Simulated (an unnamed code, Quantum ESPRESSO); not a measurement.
# Band offsets of the AlN/BP(110) superlattice, 5 + 5 layers, a = 4.385 Å, part 4 of 7

Aim: valence and conduction offsets of the AlN/BP(110) superlattice, 5 + 5 layers, a = 4.385 Å from the line-up of mean potentials.

Quantum ESPRESSO 7.5; plane-wave DFT, LDA, GBRV ultrasoft pseudopotentials; cross-check by the unnamed code with PAW datasets.

So far. Step 3 (Self-consistent run of bulk AlN): The run needed 9 iterations to bring the estimated error under 1e-07 Ry. Step 6 (Planar and running averages of bulk AlN): In a crystal the running mean should be flat; that of average.x keeps a ripple of 0.24 eV. The line-up therefore uses an exact Fourier window on the same potential.

### 8. Bands along a path of bulk BP

Contents of b.bands.in:

```
&control
  prefix = 'b.bands'
  outdir = './out'
  pseudo_dir = './pseudo'
  calculation = 'bands'
/
&system
  ibrav = 0
  nat = 4
  ntyp = 2
  ecutwfc = 40
  ecutrho = 200
  occupations = 'smearing'
  smearing = 'fd'
  degauss = 0.002
  nbnd = 16
/
&electrons
  conv_thr = 1e-07
  mixing_beta = 0.5
  electron_maxstep = 120
/
ATOMIC_SPECIES
  B   10.8100  b_lda_v1.4.uspp.F.UPF
  P   30.9738  p_lda_v1.5.uspp.F.UPF
CELL_PARAMETERS angstrom
  4.38500000000000 0.00000000000000 0.00000000000000
  0.00000000000000 3.10066323550301 0.00000000000000
  0.00000000000000 0.00000000000000 3.10066323550301
ATOMIC_POSITIONS crystal
  B   0.000000000000 0.000000000000 0.000000000000
  P   0.250000000000 0.500000000000 0.000000000000
  B   0.500000000000 0.500000000000 0.500000000000
  P   0.750000000000 0.000000000000 0.500000000000
K_POINTS crystal_b
6
  0.0000000000 0.0000000000 0.0000000000 20
  1.0000000000 0.0000000000 0.0000000000 1
  0.0000000000 0.0000000000 0.0000000000 20
  0.5000000000 0.0000000000 0.5000000000 1
  0.0000000000 0.0000000000 0.0000000000 20
  0.0000000000 0.5000000000 0.5000000000 1
```

Command:

```bash
$ cp -r out/b.save out/b.bands.save
$ cp out/b.xml out/b.bands.xml
$ OMP_NUM_THREADS=1 mpirun -n 2 pw.x -nk 2 -in b.bands.in > b.bands.out
```

Log:

```text
[banner, memory and clock lines left out]
Program PWSCF v.7.5 starts

          URL

     Atomic positions and unit cell read from directory:
     ./out/b.bands.save/

     Found identity + ( -0.5000 -0.5000 -0.5000) symmetry
     This is a supercell, fractional translations are disabled
     Message from routine setup:
     using ibrav=0 with symmetry is DISCOURAGED, use correct ibrav instead

     G-vector sticks info

     bravais-lattice index     =            0
     lattice parameter (alat)  =       8.2864  a.u.
     unit-cell volume          =     284.4955 (a.u.)^3
     number of atoms/cell      =            4
     number of atomic types    =            2
     number of electrons       =        16.00
     number of Kohn-Sham states=           16
     kinetic-energy cutoff     =      40.0000  Ry
     charge density cutoff     =     200.0000  Ry
     Exchange-correlation=  SLA  PZ   NOGX NOGC
                           (   1   1   0   0   0   0   0)

     celldm(1)=   8.286449  celldm(2)=   0.000000  celldm(3)=   0.000000
     celldm(4)=   0.000000  celldm(5)=   0.000000  celldm(6)=   0.000000

     crystal axes: (cart. coord. in units of alat)
               a(1) = (   1.000000   0.000000   0.000000 )
               a(2) = (   0.000000   0.707107   0.000000 )
               a(3) = (   0.000000   0.000000   0.707107 )

     reciprocal axes: (cart. coord. in units 2 pi/alat)
               b(1) = (  1.000000  0.000000  0.000000 )
               b(2) = (  0.000000  1.414214  0.000000 )
               b(3) = (  0.000000  0.000000  1.414214 )

     PseudoPot. # 1 for B  read from file:
     ./pseudo/b_lda_v1.4.uspp.F.UPF
     Pseudo is Ultrasoft + core correction, Zval =  3.0
     Generated by new atomic code, or converted to UPF format
     Using radial grid of  781 points,  4 beta functions with:
                l(1) =   0
                l(2) =   0
                l(3) =   1
                l(4) =   1
     Q(r) pseudized with  8 coefficients,  rinner =    1.100   1.100   1.100

     PseudoPot. # 2 for P  read from file:
     ./pseudo/p_lda_v1.5.uspp.F.UPF
     Pseudo is Ultrasoft + core correction, Zval =  5.0
     Generated by new atomic code, or converted to UPF format
     Using radial grid of  903 points,  6 beta functions with:
                l(1) =   0
                l(2) =   0
                l(3) =   1
                l(4) =   1
                l(5) =   2
                l(6) =   2
     Q(r) pseudized with  8 coefficients,  rinner =    1.300   1.300   1.300
                                                       1.300   1.300

     atomic species   valence    mass     pseudopotential
     B                 3.00    10.81000     B ( 1.00)
     P                 5.00    30.97380     P ( 1.00)

      8 Sym. Ops. (no inversion) found

   Cartesian axes

     site n.     atom                  positions (alat units)
         1        B      tau(   1) = (   0.0000000   0.0000000   0.0000000  )
         2        P      tau(   2) = (   0.2500000   0.3535534   0.0000000  )
         3        B      tau(   3) = (   0.5000000   0.3535534   0.3535534  )
         4        P      tau(   4) = (   0.7500000   0.0000000   0.3535534  )

     number of k points=    63  Fermi-Dirac smearing, width (Ry)=  0.0020
                       cart. coord. in units 2pi/alat
        k(    1) = (   0.0000000   0.0000000   0.0000000), wk =   0.0317460
        k(    2) = (   0.0500000   0.0000000   0.0000000), wk =   0.0317460
        k(    3) = (   0.1000000   0.0000000   0.0000000), wk =   0.0317460
        k(    4) = (   0.1500000   0.0000000   0.0000000), wk =   0.0317460
        k(    5) = (   0.2000000   0.0000000   0.0000000), wk =   0.0317460
        k(    6) = (   0.2500000   0.0000000   0.0000000), wk =   0.0317460
        k(    7) = (   0.3000000   0.0000000   0.0000000), wk =   0.0317460
        k(    8) = (   0.3500000   0.0000000   0.0000000), wk =   0.0317460
        k(    9) = (   0.4000000   0.0000000   0.0000000), wk =   0.0317460
        k(   10) = (   0.4500000   0.0000000   0.0000000), wk =   0.0317460
        k(   11) = (   0.5000000   0.0000000   0.0000000), wk =   0.0317460
        k(   12) = (   0.5500000   0.0000000   0.0000000), wk =   0.0317460
        k(   13) = (   0.6000000   0.0000000   0.0000000), wk =   0.0317460
        k(   14) = (   0.6500000   0.0000000   0.0000000), wk =   0.0317460
        k(   15) = (   0.7000000   0.0000000   0.0000000), wk =   0.0317460
        k(   16) = (   0.7500000   0.0000000   0.0000000), wk =   0.0317460
        k(   17) = (   0.8000000   0.0000000   0.0000000), wk =   0.0317460
        k(   18) = (   0.8500000   0.0000000   0.0000000), wk =   0.0317460
        k(   19) = (   0.9000000   0.0000000   0.0000000), wk =   0.0317460
        k(   20) = (   0.9500000   0.0000000   0.0000000), wk =   0.0317460
        k(   21) = (   1.0000000   0.0000000   0.0000000), wk =   0.0317460
        k(   22) = (   0.0000000   0.0000000   0.0000000), wk =   0.0317460
        k(   23) = (   0.0250000   0.0000000   0.0353553), wk =   0.0317460
        k(   24) = (   0.0500000   0.0000000   0.0707107), wk =   0.0317460
        k(   25) = (   0.0750000   0.0000000   0.1060660), wk =   0.0317460
        k(   26) = (   0.1000000   0.0000000   0.1414214), wk =   0.0317460
        k(   27) = (   0.1250000   0.0000000   0.1767767), wk =   0.0317460
        k(   28) = (   0.1500000   0.0000000   0.2121320), wk =   0.0317460
        k(   29) = (   0.1750000   0.0000000   0.2474874), wk =   0.0317460
        k(   30) = (   0.2000000   0.0000000   0.2828427), wk =   0.0317460
        k(   31) = (   0.2250000   0.0000000   0.3181981), wk =   0.0317460
        k(   32) = (   0.2500000   0.0000000   0.3535534), wk =   0.0317460
        k(   33) = (   0.2750000   0.0000000   0.3889087), wk =   0.0317460
        k(   34) = (   0.3000000   0.0000000   0.4242641), wk =   0.0317460
        k(   35) = (   0.3250000   0.0000000   0.4596194), wk =   0.0317460
        k(   36) = (   0.3500000   0.0000000   0.4949747), wk =   0.0317460
        k(   37) = (   0.3750000   0.0000000   0.5303301), wk =   0.0317460
        k(   38) = (   0.4000000   0.0000000   0.5656854), wk =   0.0317460
        k(   39) = (   0.4250000   0.0000000   0.6010408), wk =   0.0317460
        k(   40) = (   0.4500000   0.0000000   0.6363961), wk =   0.0317460
        k(   41) = (   0.4750000   0.0000000   0.6717514), wk =   0.0317460
        k(   42) = (   0.5000000   0.0000000   0.7071068), wk =   0.0317460
        k(   43) = (   0.0000000   0.0000000   0.0000000), wk =   0.0317460
        k(   44) = (   0.0000000   0.0353553   0.0353553), wk =   0.0317460
        k(   45) = (   0.0000000   0.0707107   0.0707107), wk =   0.0317460
[...]
-5.6864  -0.9397   2.0681   5.2957   6.1460   9.0874  10.1361  10.1361
    11.8476  13.0051  14.4494  14.4495  14.5286  19.8158  22.0541  22.0542

          k = 0.1250 0.0000 0.1768 (  1217 PWs)   bands (ev):

    -5.5769  -1.1019   2.3108   5.0425   6.2406   8.5032   9.9928   9.9929
    11.9645  13.5581  14.6456  14.6456  14.6684  20.0036  21.8114  21.8115

          k = 0.1500 0.0000 0.2121 (  1203 PWs)   bands (ev):

    -5.4434  -1.2597   2.5193   4.8381   6.3550   7.8847   9.8416   9.8417
    12.1023  14.1770  14.7756  14.8456  14.8457  20.2035  21.3857  21.6115

          k = 0.1750 0.0000 0.2475 (  1209 PWs)   bands (ev):

    -5.2864  -1.4080   2.6425   4.7398   6.4884   7.2471   9.6887   9.6888
    12.2618  14.8458  14.8510  15.0341  15.0342  20.4013  20.7985  21.2574

          k = 0.2000 0.0000 0.2828 (  1208 PWs)   bands (ev):

    -5.1061  -1.5437   2.6368   4.7954   6.6012   6.6395   9.5386   9.5387
    12.4427  14.8991  15.1974  15.1974  15.5517  20.1915  20.5835  20.6965

          k = 0.2250 0.0000 0.3182 (  1208 PWs)   bands (ev):

    -4.9032  -1.6651   2.5089   5.0010   5.9547   6.8071   9.3948   9.3949
    12.6444  14.9260  15.3246  15.3247  16.2815  19.5794  20.1217  20.7376

          k = 0.2500 0.0000 0.3536 (  1209 PWs)   bands (ev):

    -4.6782  -1.7714   2.3046   5.3118   5.3138   6.9893   9.2596   9.2597
    12.8655  14.9371  15.4101  15.4101  17.0132  18.9739  19.5586  20.8539

          k = 0.2750 0.0000 0.3889 (  1217 PWs)   bands (ev):

    -4.4323  -1.8624   2.0665   4.6834   5.6850   7.1836   9.1348   9.1348
    13.1039  14.9372  15.4537  15.4538  17.6729  18.3842  19.0818  20.9278

          k = 0.3000 0.0000 0.4243 (  1219 PWs)   bands (ev):

    -4.1667  -1.9382   1.8210   4.0679   6.0928   7.3869   9.0215   9.0215
    13.3568  14.9302  15.4608  15.4609  17.8184  17.8884  19.0589  20.9608

          k = 0.3250 0.0000 0.4596 (  1210 PWs)   bands (ev):

    -3.8835  -1.9995   1.5835   3.4717   6.5169   7.5953   8.9205   8.9206
    13.6201  14.9191  15.4400  15.4401  17.2843  17.5112  19.6242  20.9600

          k = 0.3500 0.0000 0.4950 (  1213 PWs)   bands (ev):

    -3.5857  -2.0476   1.3633   2.8996   6.9428   7.8034   8.8325   8.8325
    13.8878  14.9060  15.4011  15.4011  16.7898  17.0117  20.2699  20.9354

          k = 0.3750 0.0000 0.5303 (  1209 PWs)   bands (ev):

    -3.2781  -2.0836   1.1671   2.3578   7.3566   8.0047   8.7577   8.7577
    14.1519  14.8928  15.3531  15.3532  16.3436  16.5169  20.7843  20.8976

          k = 0.4000 0.0000 0.5657 (  1206 PWs)   bands (ev):

    -2.9684  -2.1094   0.9998   1.8553   7.7426   8.1910   8.6963   8.6964
    14.4004  14.8807  15.3040  15.3041  15.9551  16.0625  20.8554  21.0268

          k = 0.4250 0.0000 0.6010 (  1210 PWs)   bands (ev):

    -2.6702  -2.1267   0.8652   1.4063   8.0816   8.3525   8.6485   8.6486
    14.6166  14.8705  15.2599  15.2600  15.6354  15.6750  20.8160  21.0162

          k = 0.4500 0.0000 0.6364 (  1210 PWs)   bands (ev):

    -2.4069  -2.1374   0.7665   1.0348   8.3508   8.4786   8.6144   8.6144
    14.7760  14.8628  15.2254  15.2255  15.3859  15.3957  20.7846  20.9024

          k = 0.4750 0.0000 0.6718 (  1220 PWs)   bands (ev):

    -2.2163  -2.1432   0.7063   0.7792   8.5260   8.5593   8.5939   8.5939
    14.8490  14.8580  15.2035  15.2036  15.2313  15.2467  20.7644  20.7978

          k = 0.5000 0.0000 0.7071 (  1220 PWs)   bands (ev):

    -2.1449  -2.1449   0.6860   0.6860   8.5870   8.5870   8.5871   8.5871
    14.8564  14.8564  15.1960  15.1960  15.1961  15.1961  20.7574  20.7575

          k = 0.0000 0.0000 0.0000 (  1229 PWs)   bands (ev):

    -5.8818  -0.5058   1.4315   5.9757   5.9757  10.4546  10.4547  10.4547
    11.5612  11.9223  14.0083  14.0084  14.0084  19.4243  22.4865  22.8031

          k = 0.0000 0.0354 0.0354 (  1229 PWs)   bands (ev):

    -5.8655  -0.4978   1.4430   5.9250   5.9252  10.3770  10.3771  10.4061
    11.6417  12.0123  13.9719  14.1038  14.1039  19.4579  22.5419  22.6138

          k = 0.0000 0.0707 0.0707 (  1225 PWs)   bands (ev):

    -5.8166  -0.4745   1.4772   5.7821   5.7840  10.1663  10.1664  10.2629
    11.8736  12.2722  13.8676  14.3679  14.3680  19.5320  22.1643  22.7091

          k = 0.0000 0.1061 0.1061 (  1213 PWs)   bands (ev):

    -5.7351  -0.4372   1.5331   5.5701   5.5773   9.8685   9.8686  10.0321
    12.2338  12.6777  13.7086  14.7543  14.7544  19.5464  21.7023  22.5379

          k = 0.0000 0.1414 0.1414 (  1205 PWs)   bands (ev):

    -5.6212  -0.3886   1.6086   5.3161   5.3352   9.5243   9.5244   9.7235
    12.6941  13.2006  13.5114  15.2215  15.2215  19.3193  21.4899  21.9697

          k = 0.0000 0.1768 0.1768 (  1211 PWs)   bands (ev):

    -5.4750  -0.3323   1.7004   5.0452   5.0846   9.1609   9.1610   9.3480
    13.2282  13.2911  13.8159  15.7412  15.7413  18.7947  21.3165  21.6166

          k = 0.0000 0.2121 0.2121 (  1209 PWs)   bands (ev):

    -5.2969  -0.2732   1.8032   4.7789   4.8482   8.7952   8.7953   8.9162
    13.0604  13.8114  14.5036  16.2957  16.2957  18.1147  20.6172  21.4646

          k = 0.0000 0.2475 0.2475 (  1210 PWs)   bands (ev):

    -5.0871  -0.2172   1.9087   4.5369   4.6441   8.4375   8.4377   8.4378
    12.8291  14.4161  15.2476  16.8731  16.8732  17.3913  19.9108  20.5816

          k = 0.0000 0.2828 0.2828 (  1210 PWs)   bands (ev):

    -4.8461  -0.1707   2.0042   4.3392   4.4868   7.9198   8.0948   8.0949
    12.6044  15.0004  16.0317  16.6751  17.4657  17.4658  19.2484  19.6821

          k = 0.0000 0.3182 0.3182 (  1202 PWs)   bands (ev):

    -4.5742  -0.1398   2.0731   4.2074   4.3875   7.3701   7.7712   7.7713
    12.3920  15.4780  15.9899  16.8229  18.0678  18.0678  18.7217  18.8173

          k = 0.0000 0.3536 0.3536 (  1208 PWs)   bands (ev):

    -4.2723  -0.1290   2.0985   4.1607   4.3536   6.7945   7.4698   7.4699
    12.1961  15.3481  15.6794  17.3546  18.2606  18.5035  18.6746  18.6747

          k = 0.0000 0.3889 0.3889 (  1202 PWs)   bands (ev):

    -3.9412  -0.1398   2.0731   4.2074   4.3875   6.1985   7.1929   7.1930
    12.0201  14.7564  15.4780  16.8229  18.7216  18.8173  19.2825  19.2825

          k = 0.0000 0.4243 0.4243 (  1222 PWs)   bands (ev):

    -3.5818  -0.1707   2.0042   4.3392   4.4867   5.5878   6.9420   6.9421
    11.8666  14.2183  15.0004  16.0317  19.2483  19.6821  19.8874  19.8874

          k = 0.0000 0.4596 0.4596 (  1226 PWs)   bands (ev):

    -3.1958  -0.2172   1.9087   4.5369   4.6440   4.9682   6.7184   6.7185
    11.7380  13.7352  14.4162  15.2476  19.9108  20.4850  20.4850  20.5816

          k = 0.0000 0.4950 0.4950 (  1228 PWs)   bands (ev):

    -2.7853  -0.2732   1.8032   4.3458   4.7789   4.8481   6.5232   6.5232
    11.6361  13.3071  13.8115  14.5036  20.6171  21.0693  21.0694  21.4645

          k = 0.0000 0.5303 0.5303 (  1230 PWs)   bands (ev):

    -2.3536  -0.3323   1.7004   3.7278   5.0452   5.0845   6.3569   6.3570
    11.5623  12.9333  13.2283  13.8159  21.3165  21.6317  21.6317  22.2640

          k = 0.0000 0.5657 0.5657 (  1232 PWs)   bands (ev):

    -1.9062  -0.3885   1.6086   3.1230   5.3161   5.3351   6.2201   6.2202
    11.5176  12.6125  12.6942  13.2006  21.9697  22.1586  22.1587  22.8549

          k = 0.0000 0.6010 0.6010 (  1232 PWs)   bands (ev):

    -1.4536  -0.4371   1.5331   2.5448   5.5701   5.5773   6.1134   6.1135
    11.5022  12.2339  12.3445  12.6778  22.5379  22.6294  22.6294  23.1644

          k = 0.0000 0.6364 0.6364 (  1240 PWs)   bands (ev):

    -1.0189  -0.4744   1.4772   2.0188   5.7821   5.7839   6.0369   6.0370
    11.5138  11.8737  12.1310  12.2722  22.9815  23.0133  23.0133  23.2949

          k = 0.0000 0.6718 0.6718 (  1240 PWs)   bands (ev):

    -0.6600  -0.4978   1.4430   1.6043   5.9250   5.9251   5.9910   5.9911
    11.5429  11.6417  11.9810  12.0123  23.2643  23.2703  23.2703  23.3474

          k = 0.0000 0.7071 0.7071 (  1240 PWs)   bands (ev):

    -0.5057  -0.5057   1.4314   1.4315   5.9756   5.9756   5.9757   5.9757
    11.5613  11.5613  11.9223  11.9223  23.3616  23.3616  23.3616  23.3616

     XML data file, pseudopotentials, collected wavefunctions

```

This step gave:

* valence top, on the run's zero: 10.45 eV
* conduction bottom, on the run's zero: 11.50 eV
* gap by band count: 1.047 eV

Band numbers count within the set of bands kept for display; the cell holds two formula units, so the X point along 001 folds onto the zone centre. Electronic bands along the path, in eV, zero at the Fermi level, which the smearing puts inside the gap; v1 is the highest filled band, c1 the lowest empty one:

```tsv
point	v4	v3	v2	v1	c1	c2	c3	c4
L	-2.38	-2.38	-2.38	-2.38	3.89	3.89	4.23	4.23
halfway	-5.65	-3.97	-1.70	-1.70	1.90	3.97	4.45	4.45
Γ	-4.99	-0.51	-0.51	-0.51	0.60	0.96	3.05	3.05
halfway	-6.61	-4.17	-3.49	-3.49	1.23	4.39	4.72	6.39
X	-4.99	-4.99	-4.99	-4.99	0.60	0.60	0.96	0.96
```

### 9. Electrostatic potential of bulk BP

Contents of b.pot.in:

```
&inputpp
  prefix = 'b'
  outdir = './out'
  filplot = 'b.pot.dat'
  plot_num = 11
/
```

Command:

```bash
$ OMP_NUM_THREADS=1 mpirun -n 2 pp.x -in b.pot.in > b.pot.out
```

### 10. Macroscopic average of bulk BP

Contents of b.avg.in:

```
1
b.pot.dat
1.0
40
3
5.8594043198
```

Command:

```bash
$ OMP_NUM_THREADS=1 average.x < b.avg.in > b.avg.out
```

Numbers from this step:

```
average.x's running mean over the crystal, on the run's own zero                  : 1.619 eV
mean potential by an exact Fourier window over the crystal, on the run's own zero : 1.619 eV
```

In a crystal the running mean should be flat; that of average.x keeps a ripple of 0.27 eV. The line-up therefore uses an exact Fourier window on the same potential.

[end of part 4 of 7]

[Logs are printed without paths, hosts, clocks, repeated set-up lines and the standing remarks that a program may print on its own settings, such as how far it seeks lower states.]

[Hosts, paths, dates, database ids (printed as entryN), source tags and the programs' standing remarks are cut or masked in the printed files.]

[Maps of the electrostatic potential energy from the unnamed code leave out the sawtooth potential of an applied field or a dipole correction, so their vacuum need not be flat; planar profiles and work functions include it.]
